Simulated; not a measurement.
**Ca2EuS3 (Eu on 33 % of the Ca sites, one arrangement): spectral function in the small cell's zone**

Aim: the bands of Ca2EuS3 (Eu on 33 % of the Ca sites, one arrangement) unfolded onto the small cell's zone, to see what the second element does to them. Spin–orbit coupling is left out of the bands unless a step names it.

Main program and level: unnamed code; DFT, PBE+U, plane-wave PAW, default files, scalar-relativistic.

This is a report of a sequence of runs, with most program output left out.

The structure was built from a prototype and need not be the compound's stable phase.

**1. The structure**

Symmetry: C2/c, No. 15, monoclinic system. Conventional cell: a = 7.088 Å, b = 12.277 Å, c = 7.088 Å, α = 90.00°, β = 109.47°, γ = 90.00°. Ca has 6 S at 2.89 Å nearest. Nearest to Ca lie 6 S at 2.89 Å. Nearest to Eu lie 6 S at 2.89 Å. S has 4 Ca at 2.89 Å and 2 Eu at 2.89 Å nearest. Nearest to S lie 4 Ca at 2.89 Å and 2 Eu at 2.89 Å. It derives from CaS. How the cell was made: substitutional alloy; site: Ca; solute: Eu; fraction 0.3333; sites picked by the rule 'random', which a small cell need not show; lattice typed at the start. Farther neighbours and most contacts between anions are not listed.

**2. Relaxing the atoms**

Atoms near a foreign or missing neighbour move off the ideal sites, so they are relaxed first.

Input file input.yaml:

```yaml
crystal:
  lattice:
    - [2.8938125, -2.8938125, -5.787625]
    - [2.8938125, 5.787625, 2.8938125]
    - [2.8938125, -2.8938125, 5.787625]
  atoms:
    - { symbol: Ca, position: [0.6666666667, 0.3333333333, 0.0] }
    - { symbol: Ca, position: [0.5, 0.0, 0.5] }
    - { symbol: Ca, position: [0.8333333333, 0.6666666667, 0.5] }
    - { symbol: Ca, position: [0.0, 0.0, 0.0] }
    - { symbol: Eu, position: [0.3333333333, 0.6666666667, 0.0], spin: 7.0 }
    - { symbol: Eu, position: [0.1666666667, 0.3333333333, 0.5], spin: 7.0 }
    - { symbol: S, position: [0.75, 0.0, 0.25] }
    - { symbol: S, position: [0.5833333333, 0.6666666667, 0.75] }
    - { symbol: S, position: [0.9166666667, 0.3333333333, 0.75] }
    - { symbol: S, position: [0.0833333333, 0.6666666667, 0.25] }
    - { symbol: S, position: [0.4166666667, 0.3333333333, 0.25] }
    - { symbol: S, position: [0.25, 0.0, 0.75] }
magnetization:
  spin_polarized: true
kpoints:
  mp_grid: { grid: [4, 4, 4] }
scf:
  occupations: { method: fermi_dirac, width: 0.02 }
  n_extra_bands: 11
hamiltonian:
  xc: pbe
  pseudopotentials: { kind: paw }
  hubbard: [{ species: Eu, l: f, u_eff: 6 }]
output:
  forces: true
relax:
  f_tol: 0.04
  max_steps: 40
```

On the command line:

```
dft run input.yaml --threads 8 --pin off --max-ram 12288MiB --backend cpu --events-out ev --progress --plain --runs-dir out
```

Run time: 22 s. Hardware: 8 threads of AMD EPYC 9B45 (Zen 5), shared host; peak memory 2 GiB; 2.6 min of CPU time.

Relaxation path:

```csv
step,energy less that of the first step (eV),largest force component (eV/Å)
1,0.0000,0.3540
2,0.1114,0.5388
3,-0.0761,0.0256
3,-0.0761,0.0256
```

Relaxation step 2 was tried and not accepted.

Forces are held to the 4 operations that the run works with; a distortion that breaks them can't arise in this run.

The atoms that moved most (Å):

```csv
atom,dx,dy,dz,length
S8,0.058,0.001,-0.058,0.082
S9,-0.058,-0.001,0.058,0.082
S11,-0.001,-0.058,-0.058,0.082
S10,0.001,0.058,0.058,0.082
Eu6,0.009,0.009,0.000,0.012
Eu5,-0.009,-0.009,0.000,0.012
Ca2,-0.007,-0.007,0.000,0.010
Ca4,0.007,0.007,0.000,0.010
```

This step gave:

```
free energy            : -30238.1450 eV
Fermi energy           : 8.050 eV
magnetization          : 14 μB
absolute magnetization : 14.31 μB
symmetry operations    : 4
gap on the k-mesh      : 1.451 eV
```

The relaxation ends 6.3 meV an atom lower, with a largest force component of 0.026 eV/Å.

**3. Unfolding onto the small cell**

The supercell folds the bands of 6 small cells together. Projecting each state on the small cell's wave vectors undoes that and gives the initial-state part of what angle-resolved photoemission maps, without matrix elements.

Input file input.yaml:

```yaml
crystal:
  lattice:
    - [2.8938125, -2.8938125, -5.787625]
    - [2.8938125, 5.787625, 2.8938125]
    - [2.8938125, -2.8938125, 5.787625]
  atoms:
    - { symbol: Ca, position: [0.6663445271, 0.3326890543, 0.0] }
    - { symbol: Ca, position: [0.4991670205, -0.0016659591, 0.5] }
    - { symbol: Ca, position: [0.8336554729, 0.6673109457, 0.5] }
    - { symbol: Ca, position: [0.0008329795, 0.0016659591, 0.0] }
    - { symbol: Eu, position: [0.3323498249, 0.6646996497, 0.0], spin: 7.0 }
    - { symbol: Eu, position: [0.1676501751, 0.3353003503, 0.5], spin: 7.0 }
    - { symbol: S, position: [0.75, 0.0, 0.25] }
    - { symbol: S, position: [0.5967288428, 0.6735603799, 0.7499024765] }
    - { symbol: S, position: [0.9032711572, 0.3264396201, 0.7500975235] }
    - { symbol: S, position: [0.0768315371, 0.6735603799, 0.2500975235] }
    - { symbol: S, position: [0.4231684629, 0.3264396201, 0.2499024765] }
    - { symbol: S, position: [0.25, 0.0, 0.75] }
magnetization:
  spin_polarized: true
kpoints:
  mp_grid: { grid: [4, 4, 4] }
scf:
  occupations: { method: fermi_dirac, width: 0.02 }
  n_extra_bands: 16
hamiltonian:
  xc: pbe
  pseudopotentials: { kind: paw }
  hubbard: [{ species: Eu, l: f, u_eff: 6 }]
output:
  forces: true
  stress: true
  efg: { contact_densities: true }
  dos:
    projected: true
    de: 0.05
    e_range: [-30, 12]
    method: { smearing: { sigma: 0.1, scheme: gaussian } }
  eigenstates:
    kpoints:
      - [0.0, 0.0, 0.0]
      - [-0.05, 0.1, -0.05]
      - [-0.1, 0.2, -0.1]
      - [-0.15, 0.3, -0.15]
      - [-0.2, 0.4, -0.2]
      - [-0.25, 0.5, -0.25]
      # [... 33 more points ...]
      - [-0.375, 0.125, -0.375]
      - [-0.4375, 0.0625, -0.4375]
    e_range: [-9.0, 7.0]
    unfold: { supercell_matrix: [[-2, 0, 1], [1, 0, 1], [0, 2, -1]] }
```

Wall time 20 s (8 threads); peak memory 2.1 GiB.

This step gave:

```yaml
pressure: 0.5727 GPa
zero_of_energy: valence-band maximum
share_of_occupied_states_in_no_projected_shell: 0.0114 of the occupied states in the window
```

A(k,E), total, spin up over k along the path and E. Zero: valence-band maximum.

Ten even steps from '_' (0.01 eV⁻¹) to '@' (4.19 eV⁻¹), each cell a mean:
```
++##--..______________..__..==##****##++--..______..::..____
@@**..______________..______..--##@@**::______________..____
....::..__________....____________..____________________..__
______..::..____::..____________________________________..__
________..::::::..______________________________________..::
____________________________________________________________
....____________________________....________________________
**++==------------::........::==++**++--::..............::--
++++++++++++++++++++**********++++++++++****************++++
****++==----::::..........::--++******==::................::
..::--::--====++++------==++==--::..--==++++++++==--::--++++
____::::........::======--..::..______::....::::--==####--..
______..::--::::::::::--::::..__________::..____..::::..::::
________________________..________________::::::::..________
____________________________________________....____________
____________________________________________________________
____________________________________________________________
____________________________________________________________
____________________________________________________________
____________________________________________________________
____________________________________________________________
____________________________________________________________
```
Columns: k along the path (Å⁻¹) from 0 to 4.87 (not evenly spaced); rows upwards: E (eV) from -7.97 to 3.89.

A(k,E), total, spin dn over k along the path and E. Zero: valence-band maximum.

Ten even steps from '_' (0.00 eV⁻¹) to '@' (4.36 eV⁻¹), each cell a mean:
```
@@%%::________________..__..--##@@@@@@==::__________..______
==--::____________..::________..::==::..______________..____
____..::__________..____________________________________..__
________::::....::______________________________________....
__________..::::__________________________________________..
____________________________________________________________
____________________________________________________________
..________________________________..________________________
%%**--..______________________::**%%++..____________________
..----++++++++==--....____..==++--..==++--..____________::==
____::........::--------====::::______::--++++++==------==::
____..::........::====--::..::________..........::--**++::..
______..::::::........::::::..__________....____..::........
________________________..________________::::::::__________
____________________________________________..______________
____________________________________________________________
____________________________________________________________
____________________________________________________________
____________________________________________________________
____________________________________________________________
____________________________________________________________
____________________________________________________________
```
Columns: k along the path (Å⁻¹) from 0 to 4.87 (not evenly spaced); rows upwards: E (eV) from -7.97 to 3.89.

Peaks of A(k,E) at the labelled points: for each region the eleven nearest the zero at most, each over 6 % of that point's highest, and the highest may be left out; weight and spread sum the levels within three half widths or 0.3 eV, so near peaks share levels. Peaks of the spectral function:

```csv
point,weight on,E (eV),A (1/eV),weight near the peak,rms spread of levels (eV)
Γ,total,-1.28,5.032,2.091,0.03
Γ,total,-0.7,8.786,4.228,0.052
Γ,total,-0.02,4.387,1.814,0.004
Γ,total,3.3,10.74,7.485,0.142
Γ,total,3.5,9.218,7.609,0.15
X,total,-2.64,3.619,1.944,0.081
X,total,-1.56,4.998,3.892,0.177
X,total,-0.4,3.262,2.405,0.146
X,total,1.48,2.8,1.942,0.114
X,total,1.64,2.8,1.942,0.114
U,total,-2.48,7.204,3.826,0.087
U,total,-1.7,3.739,2.199,0.122
U,total,-0.58,3.721,2.272,0.099
U,total,2.94,3.171,1.921,0.091
K,total,-2.48,5.713,3.878,0.151
K,total,-1.72,3.48,2.278,0.183
K,total,-0.62,4.294,2.119,0.051
K,total,2.92,3.136,1.893,0.09
L,total,-3.66,4.047,1.949,0.03
L,total,-1.88,7.172,4.11,0.093
L,total,-0.6,4.087,2.243,0.074
W,total,-2.3,9.67,5.631,0.125
W,total,-0.6,4.153,2.275,0.086
```

Edge weights, by row:

```csv
state (among the solved points),E (eV),k1,k2,k3,weight
valence top,0,0,0,0,0.605
valence top,0,0.3333,0.8333,0.6667,0.146
valence top,0,0.6667,0.1667,0.3333,0.146
valence top,0,0.3333,0.3333,0.6667,0.05
conduction bottom,1.451,0.5,0,0.5,0.969
conduction bottom,1.451,0.1667,0.1667,0.8333,0.012
conduction bottom,1.451,0.8333,0.8333,0.1667,0.012
```

The DOS has structure finer than the step of the table below, so its rows give means over 1 eV, whole bins alone (the curve runs from -22.9 to 3.65 eV). Peaks (eV: height): total -21.0: 111, -11.2: 28.3, -1.8: 34.0, -0.7: 40.1; S 3p -2.9: 11.5, -1.8: 28.8; Eu 4f -0.7: 38.6; S 3s -11.2: 24.7; Eu 5d -11.3: 2.36, -2.0: 2.20, 2.2: 1.37, 2.9: 2.73.

* holds the states left over by the projection beside any projected weight of its own, shared among the starred shells. DOS against E, zero at the valence-band maximum; means over each step; 7 of 12 lines; values in states/eV/cell:

```csv
E (eV),total,S 3p,Eu 4f,S 3s,Eu 5d,Ca 4s,Eu 6s
-22,0,0,0,0,0,0,0
-21,24.0,0.143,6.5e-4,0.0484,0.0435,0.0193,0.0170
-20,0,0,0,0,0,0,0
-19,0,0,0,0,0,0,0
-18,6.00,0.0672,2.7e-4,0.0429,0.0102,0.0162,0.00425
-17,0,0,0,0,0,0,0
-16,5.96,0.0985,2.8e-4,0.115,0.0165,0.0297,0.00773
-15,0.0421,6.4e-4,0,1.9e-4,1.3e-4,4.0e-5,4.2e-5
-14,0,0,0,0,0,0,0
-13,0,0,0,0,0,0,0
-12,1.15,0.00115,7.8e-4,0.810,0.0284,0.180,0.112
-11,10.8,0.00928,0.0197,9.21,0.682,0.398,0.219
-10,0,0,0,0,0,0,0
-9,0,0,0,0,0,0,0
-8,0,0,0,0,0,0,0
-7,0,0,0,0,0,0,0
-6,0,0,0,0,0,0,0
-5,0,0,0,0,0,0,0
-4,0.312,0.212,7.2e-4,9.3e-4,0.0398,0.0377,0.0169
-3,10.1,7.74,0.0836,0.103,0.716,0.774,0.429
-2,20.6,17.3,0.880,0.0769,1.24,0.121,0.0932
-1,14.0,4.60,8.96,0.0181,0.204,0.0117,0.00747
0,4.97,0.804,4.04,0.0120,0.0402,0.00514,0.00282
1,0.0332,3.4e-4,0,0,0.0198,1.2e-4,6.3e-5
2,1.67,0.0760,0.00743,0.00102,0.820,0.00943,0.00336
3,4.82,0.258,0.0232,0.0348,1.89,0.0919,0.0273
```

Sums over each group's atoms; a table of it gives point samples, which can step over narrow peaks. Table of DOS of the group by E, zero at the valence-band maximum; 7 of 14 lines; values in states/eV:

```csv
E (eV),S8: S 3p,Eu5: Eu 4f,S7: S 3p,S8: S 3s,S7: S 3s,Eu5: Eu 5d,Eu5: Eu 6s
-22,0,0,0,0,0,0,0
-21,0.393,0.00258,0.179,0.138,0.0606,0.177,0.0701
-20,0,0,0,0,0,0,0
-19,0,0,0,0,0,0,0
-18,0.125,8.1e-4,0.0845,0.0639,0.0486,0.0311,0.0130
-17,0,0,0,0,0,0,0
-16,0.0682,3.4e-4,0.0230,0.120,0.0519,0.0156,0.00700
-15,0,0,0,0,0,0,0
-14,0,0,0,0,0,0,0
-13,0,0,0,0,0,0,0
-12,0,0,0,0.0294,0.0129,4.7e-5,0.00933
-11,0.00689,0.0320,0.00113,6.60,4.44,0.354,0.0975
-10,0,0,0,0,0,0,0
-9,0,0,0,0,0,0,0
-8,0,0,0,0,0,0,0
-7,0,0,0,0,0,0,0
-6,0,0,0,0,0,0,0
-5,0,0,0,0,0,0,0
-4,2.9e-4,0,1.4e-4,0,0,8.9e-5,4.5e-5
-3,6.82,0.115,3.24,0.0813,0.0430,1.01,0.609
-2,13.1,0.675,6.35,0.0626,0.0153,1.89,0.0835
-1,1.50,0.0528,0.810,0.00124,7.0e-4,0.0609,8.6e-4
0,0.128,0.266,0.0736,3.4e-4,9.9e-5,0.00312,1.7e-4
1,0,0,0,0,0,4.9e-6,0
2,0.0605,0.00895,0.0238,4.9e-4,2.5e-4,0.972,0.00354
3,0.234,0.0296,0.117,0.0172,0.00944,2.66,0.0222
```

Simulated valence spectra by photon energy, shown to 13 eV, since a deeper line would dwarf them at some energies; the 100 % can be that line's tail at the edge; this run's widths, added to any smearing of the DOS itself: Gaussian 0.35 eV, Lorentzian 0.2 eV. The intensity by binding energy, zero at the valence-band maximum; values in % of the maximum within 13 eV:

```csv
binding energy (eV),21.2 eV,100 eV,1486.7 eV,5950 eV,9251.7 eV
-1,0.779,1.15,1.14,0.545,0.317
0,5.97,15.3,15.2,6.20,3.15
1,21.7,29.5,28.7,12.7,6.73
2,85.5,21.5,18.4,16.2,11.3
3,40.9,8.78,8.03,10.0,8.40
4,2.69,0.747,0.730,0.803,0.659
5,0.691,0.280,0.291,0.324,0.277
6,0.352,0.172,0.200,0.276,0.253
7,0.217,0.126,0.172,0.306,0.295
8,0.148,0.110,0.185,0.411,0.409
9,0.107,0.123,0.268,0.703,0.710
10,0.0815,0.258,0.708,2.03,2.05
11,-,8.05,24.4,71.5,71.6
12,-,0.851,2.59,7.78,7.89
```

Maxima picked by a test of local sharpness, so broad peaks and shoulders can be missing; peaks within 0.45 eV of a curve's cut are left out. Valence peaks, by row:

```csv
photon energy (eV),binding energy (eV),height (% of the maximum within 13 eV),main shell,its share (%)
21.2,2.775,45.55,S 3p,80.53
21.2,1.775,100,S 3p,79.3
21.2,0.5755,23.92,Eu 4f,54.66
100,20.98,58.24,Ca 3p,99.48
100,11.23,11.15,S 3s,95.87
100,1.725,27.99,S 3p,64.32
100,0.5755,100,Eu 4f,97.9
1487,20.98,107.3,Ca 3p,99.43
1487,18.08,39.95,Eu 5p,98.6
1487,15.78,37.44,Eu 5p,98.15
1487,11.23,34.18,S 3s,93.88
1487,1.725,23.81,S 3p,53.58
1487,0.5755,100,Eu 4f,98.35
5950,20.98,119.3,Ca 3p,98.52
5950,18.08,212.1,Eu 5p,99.53
5950,15.78,198.5,Eu 5p,99.17
5950,11.23,100,S 3s,94.91
5950,2.825,10.76,S 3p,46.77
5950,1.775,19.02,S 3p,57.57
5950,0.5755,39.02,Eu 4f,95.12
9252,20.98,85.89,Ca 3p,97.88
9252,18.08,244.4,Eu 5p,99.64
9252,15.78,228.7,Eu 5p,99.3
9252,11.23,100,S 3s,95.14
9252,2.875,8.943,S 3p,36.67
9252,1.775,12.97,S 3p,56.09
9252,0.5755,19.08,Eu 4f,92.35
```

The intensity has structure finer than the step of the table below, so its rows give means over 2 eV, whole bins alone (the curve runs from -22.9 to 1.45 eV). Peaks (eV: height): S K-beta -1.9: 100.0; S K-beta, E along x -1.9: 99.8; S K-beta, E along y -1.9: 99.8; S K-beta, E along z -1.9: 100; S L2,3 -11.3: 99.5.

Shapes are the site's partial DOS without matrix elements, which overweights lines from ligand s bands. Table of intensity by emission energy less the core level's binding energy, zero at the valence-band maximum; means over each step; values in % of the unpolarised maximum:

```csv
emission energy less the core level's binding energy (eV),S K-beta,"S K-beta, E along x","S K-beta, E along y","S K-beta, E along z","S L2,3"
-20,0.356,0.352,0.352,0.364,0.134
-18,0.332,0.339,0.339,0.318,0.234
-16,0.440,0.450,0.450,0.419,0.601
-14,0.208,0.209,0.209,0.205,0.154
-12,0.265,0.263,0.263,0.270,35.5
-10,0.386,0.385,0.385,0.388,14.3
-8,0.686,0.686,0.686,0.687,0.0980
-6,1.76,1.76,1.76,1.76,0.0353
-4,18.0,18.0,18.0,18.0,0.239
-2,78.5,78.4,78.4,78.6,0.730
0,15.4,15.5,15.5,15.2,0.119
```

Window up to 3.6 eV. Shell moments, by row:

```csv
element,shell,occupied states an atom,centre of occupied part (eV),rms width of occupied part (eV),centre up to the window's top (eV),rms width up to the window's top (eV)
Ca,4s,0.3984,-6.589,4.711,-5.602,5.367
Ca,3p,5.93,-20.98,0.07744,-20.98,0.07744
Ca,4p,0.06197,-5.63,4.707,-5.554,4.757
Eu,6s,0.4546,-6.446,4.752,-5.861,5.16
Eu,5p,5.789,-16.95,1.138,-16.95,1.138
Eu,6p*,0.3818,-4.628,4.293,0.3551,4.492
Eu,5d,1.511,-4.737,4.489,-0.8309,4.954
Eu,4f,6.995,-0.6873,0.5867,-0.677,0.6181
S,3s,1.739,-11.17,1.592,-11.07,1.986
S,3p,5.164,-2.192,1.808,-2.125,1.89
Ca,3d*,0.1862,-2.1,1.747,1.982,2.298
```

(Part 1 of 2 ends here.)

[Logs are printed without paths, hosts, clocks, repeated set-up lines and the standing remarks that a program may print on its own settings, such as how far it seeks lower states.]

[Hosts, paths, dates, database ids (printed as entryN), source tags and the programs' standing remarks are cut or masked in the printed files.]

[Maps of the electrostatic potential energy from the program leave out the sawtooth potential of an applied field or a dipole correction, so their vacuum need not be flat; work functions include it.]
